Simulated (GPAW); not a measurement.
# Work function of Cl-GaAs-Cl chair monolayer at several levels, part 3 of 3

Wanted: work functions and dipole of Cl-GaAs-Cl chair monolayer, with the cost of each level. Where a layer proves gapped, the work function hangs on where the smearing puts the Fermi level, and the band edges take its place.

GPAW 26.7.0; GPAW, PAW setups; layer in a repeated cell with vacuum, relaxation of atoms and in-plane cell (the session's first sound run).

So far, upper work function (eV): step 3 (plane waves, PBE) 6.78; step 5 (LDA) 7.00; step 6 (GPAW, PAW setups) 7.22; step 7 (revPBE) 6.69; step 8 (RPBE) 6.70.

## (9) Real-space grid: mode = "fd"

Level of this step: GPAW, PAW setups; slab in vacuum (GPAW).

A real-space grid is a second complete basis, so it checks the plane-wave result.

run.py

```python
import json
import numpy as np
from ase import Atoms
from gpaw import GPAW

slab = Atoms(
    ['Cl', 'As', 'Ga', 'Cl'],
    positions=[
        [2.10148, 1.21330, 7.00000],
        [2.10148, 1.21330, 9.19691],
        [-0.00000, 2.42658, 9.91847],
        [-0.00000, 2.42658, 12.10444]],
    cell=[[4.20297, 0.0, 0.0], [-2.10148, 3.63988, 0.0], [0.0, 0.0, 19.1044]],
    pbc=[True, True, False])

slab.calc = GPAW(mode='fd', h=0.18, xc='PBE', kpts={'size': (9, 9, 1), 'gamma': True},
                 occupations={'name': 'fermi-dirac', 'width': 0.05}, nbands='200%',
                 convergence={'density': 1e-05}, maxiter=200,
                 poissonsolver={'dipolelayer': 'xy'},
                 symmetry={'tolerance': 1e-3}, txt='slab.txt')
result = {}
energy = slab.get_potential_energy()
fermi = slab.calc.get_fermi_level()
v = slab.calc.get_electrostatic_potential().mean((0, 1)) - fermi
n = slab.calc.get_pseudo_density().mean((0, 1))
L = slab.cell[2, 2]
z = np.arange(len(v)) * L / len(v)
low, high = slab.positions[:, 2].min(), slab.positions[:, 2].max()
below, above = np.interp([low - 4.8, high + 4.8], z, v)
slopes = [np.interp(x, z, np.gradient(v, z)) for x in (low - 4.8, high + 4.8)]
eps = np.array([[slab.calc.get_eigenvalues(k, s) for k in range(len(slab.calc.get_ibz_k_points()))]
                for s in range(slab.calc.get_number_of_spins())]) - fermi
top, bottom = eps[eps < 0].max(), eps[eps > 0].min()
dipole = slab.get_dipole_moment()[2]
print(f'energy {energy:.4f} eV, Fermi level {fermi:.4f} eV, dipole {dipole:.5f} e A')
print(f'potential 4.8 A off the faces, from the Fermi level: lower {below:.4f} eV, upper {above:.4f} eV')
print(f'slope of the potential there: lower {slopes[0]:.5f}, upper {slopes[1]:.5f} eV/A')
print(f'nearest levels on the mesh: {top:.4f} and {bottom:.4f} eV')
print('magnetic moment', round(slab.get_magnetic_moment(), 3))
result.update(energy=energy, fermi=fermi, dipole=dipole, below=below, above=above, slopes=slopes, edges=[top, bottom],
              z=z.tolist(), v=v.tolist(), n=n.tolist(), positions=slab.positions.tolist(),
              forces=slab.get_forces(apply_constraint=False).tolist(), moments=slab.get_magnetic_moments().tolist())
json.dump(result, open('result.json', 'w'))
```

Command:

```sh
> OMP_NUM_THREADS=1 OPENBLAS_NUM_THREADS=1 python run.py
```

What it wrote:

```text
energy -13.5564 eV, Fermi level -6.2704 eV, dipole -0.08557 e A
potential 4.8 A off the faces, from the Fermi level: lower 5.7643 eV, upper 6.7765 eV
slope of the potential there: lower -0.00000, upper 0.00001 eV/A
nearest levels on the mesh: -0.3780 and 0.3280 eV
magnetic moment 0.0
```

Wall time 69 s (1 thread of Intel Xeon Platinum 8488C (Sapphire Rapids), shared host); peak memory 0.49 GiB.

Numbers from this step:

```
dipole along the normal                    : -0.08557 e·Å
levels nearest the Fermi level on the mesh : -0.3780, 0.3280 eV from the Fermi level
upper work function                        : 6.776 eV
lower work function                        : 5.764 eV
upper ionisation energy                    : 7.154 eV
```

The highest filled level lies 0.378 eV under the Fermi level, so the ionisation energy from the upper face is 6.776 + 0.378 = 7.154 eV, against 7.155 eV in the base run.

## (10) Atomic orbitals: mode = "lcao"

Atom-centred orbitals end a few angstrom from the surface, which tests how much the density's tail matters.

run.py, as its differences from that of step 9:

```diff
@@ -15,4 +15,4 @@
 
-slab.calc = GPAW(mode='fd', h=0.18, xc='PBE', kpts={'size': (9, 9, 1), 'gamma': True},
-                 occupations={'name': 'fermi-dirac', 'width': 0.05}, nbands='200%',
+slab.calc = GPAW(mode='lcao', basis='dzp', h=0.18, xc='PBE', kpts={'size': (9, 9, 1), 'gamma': True},
+                 occupations={'name': 'fermi-dirac', 'width': 0.05}, nbands='120%',
                  convergence={'density': 1e-05}, maxiter=200,
```

What it wrote:

```text
energy -12.4980 eV, Fermi level -5.9314 eV, dipole -0.08191 e A
potential 4.8 A off the faces, from the Fermi level: lower 5.4470 eV, upper 6.4158 eV
slope of the potential there: lower 0.00000, upper 0.00000 eV/A
nearest levels on the mesh: -0.3624 and 0.3107 eV
magnetic moment 0.0
```

Elapsed: 30 s, on 1 thread; peak memory 0.28 GiB.

Numbers from this step:

* dipole along the normal: -0.08191 e·Å
* levels nearest the Fermi level on the mesh: -0.3624, 0.3107 eV from the Fermi level
* upper work function: 6.416 eV
* lower work function: 5.447 eV
* upper ionisation energy: 6.778 eV

The electrostatic potential energy of an electron (without an applied field's), less the Fermi level, planar mean by z:

```
z (Å)  electrostatic potential energy of an electron (without an applied field's), less the Fermi level, planar mean (eV)
    0                                                                                                                5.93
    1                                                                                                                5.45
    2                                                                                                                5.45
    3                                                                                                                5.45
    4                                                                                                                5.45
    5                                                                                                                5.44
    6                                                                                                                4.77
    7                                                                                                               -7.25
    8                                                                                                                2.69
    9                                                                                                               -9.35
   10                                                                                                               -8.75
   11                                                                                                                3.03
   12                                                                                                               -5.84
   13                                                                                                                5.37
   14                                                                                                                6.41
   15                                                                                                                6.42
   16                                                                                                                6.42
   17                                                                                                                6.42
   18                                                                                                                6.42
   19                                                                                                                6.42
```

The highest filled level lies 0.362 eV under the Fermi level, so the ionisation energy from the upper face is 6.416 + 0.362 = 6.778 eV, against 7.155 eV in the base run.

## (11) The ladder

Times are for 1 thread of Intel Xeon Platinum 8488C (Sapphire Rapids), shared host. Results by setting:

```
no.         run  upper ionisation energy (eV)  time  memory (GiB)
  1          pw                         7.155  16 s          0.22
  2  optPBE vdW                         7.359  27 s           0.4
  3         LDA                         7.282  15 s          0.21
  4     vdW DF2                         7.518  26 s           0.4
  5      revPBE                         7.108  16 s          0.22
  6        RPBE                         7.129  16 s          0.22
  7          fd                         7.154  69 s          0.49
  8        lcao                         6.778  30 s          0.28
```

## (12) Side by side

Results and costs are gathered.

This step: comparison of work functions, dipole and cost (GPAW 26.7.0).

Ladder, by row:

```
      step  code  work function, upper (eV)  work function, lower (eV)  dipole (e Å)  wall time (s)  peak memory (GiB)  threads
        pw  GPAW                      6.778                      5.766      -0.08568           16.3               0.22        1
optPBE-vdW  GPAW                       6.98                      5.971      -0.08545          26.86                0.4        1
       LDA  GPAW                      6.997                      6.025      -0.08229          14.84               0.21        1
   vdW-DF2  GPAW                      7.218                      6.217      -0.08468          26.36                0.4        1
    revPBE  GPAW                       6.69                       5.66      -0.08716          15.94               0.22        1
      RPBE  GPAW                      6.698                      5.664      -0.08755          16.47               0.22        1
        fd  GPAW                      6.776                      5.764      -0.08557          69.15               0.49        1
      lcao  GPAW                      6.416                      5.447      -0.08191          30.19               0.28        1
```

## (13) A changed run

One more run, with changed settings.

This step: GPAW, PAW setups; slab in vacuum (GPAW 26.7.0).

run.py, as its differences from that of step 10:

```diff
@@ -3,3 +3,3 @@
 from ase import Atoms
-from gpaw import GPAW
+from gpaw import GPAW, PW
 
@@ -15,5 +15,5 @@
 
-slab.calc = GPAW(mode='lcao', basis='dzp', h=0.18, xc='PBE', kpts={'size': (9, 9, 1), 'gamma': True},
-                 occupations={'name': 'fermi-dirac', 'width': 0.05}, nbands='120%',
-                 convergence={'density': 1e-05}, maxiter=200,
+slab.calc = GPAW(mode=PW(400), xc='PBE', kpts={'size': (1, 1, 1), 'gamma': True},
+                 occupations={'name': 'fermi-dirac', 'width': 0.05}, nbands='200%',
+                 convergence={'density': 1e-05}, maxiter=100,
                  poissonsolver={'dipolelayer': 'xy'},
```

What it wrote:

```text
energy -3.1560 eV, Fermi level -2.5820 eV, dipole -0.02128 e A
potential 4.8 A off the faces, from the Fermi level: lower 5.5320 eV, upper 5.7823 eV
slope of the potential there: lower -0.00000, upper 0.00002 eV/A
nearest levels on the mesh: -0.1531 and 0.1161 eV
magnetic moment 0.0
```

The job ended after 4.9 s (1 thread; peak memory 0.18 GiB).

The run finished. A setting was moved off its sound value on purpose, so it serves as a test and not as the result.

The fault put into the input: one k-point (kpts = [1, 1]).

Side by side:

```
                     quantity   this run  sound run  difference
dipole along the normal (e·Å)  -0.021283  -0.085677      0.0644
     upper work function (eV)     5.7823     6.7778      -0.995
     lower work function (eV)     5.5320     5.7658      -0.234
```

The two runs differ clearly in the dipole along the normal: -0.0213 e·Å against -0.0857 e·Å.

## (14) What came out

```
work function, upper and lower face (Fermi level placed in the gap by the smearing) : 6.778 and 5.766 eV
ionisation energy from the upper face (highest filled level on the mesh)            : 7.16 eV
electron affinity from the upper face (lowest empty Kohn-Sham level on the mesh)    : 6.45 eV
dipole along the normal                                                             : -0.0857 e Å
```

**Reading.** With plane waves and PBE the ionisation energy from the upper face is 7.16 eV and the Kohn-Sham electron affinity 6.45 eV. The two faces differ by 1.0 eV, the step that the slab's dipole makes (e p/(ε0 A) gives 1.0 eV), so the dipole layer is needed. The levels nearest the Fermi level on the mesh lie 0.705 eV apart, so the slab is gapped there: the smearing puts the Fermi level inside the gap, and from either face the ionisation energy is the work function plus 0.38 eV. Both are Kohn-Sham levels on the mesh, and semilocal gaps are too small, so the affinity tends to come out too large and the ionisation energy too small. Work functions of a gapped slab move with the place of the Fermi level in the gap; over the runs without a planted fault the highest filled level on the mesh lies 6.78 (lcao) to 7.52 eV (vdW-DF2) under the upper vacuum level. The starting lattice was a guess from atomic radii; the relaxation moved it by 6 %. The relaxation of atoms and cell ran in a fully periodic cell without the dipole layer, so the atoms of this polar layer felt a small spurious field. The layer's cell and atoms come from the relaxation; spin-orbit coupling and temperature are left out.

[Logs are printed without paths, hosts, clocks, repeated set-up lines and the standing remarks that a program may print on its own settings, such as how far it seeks lower states.]

[Hosts, paths, dates, database ids (printed as entryN), source tags and the programs' standing remarks are cut or masked in the printed files.]
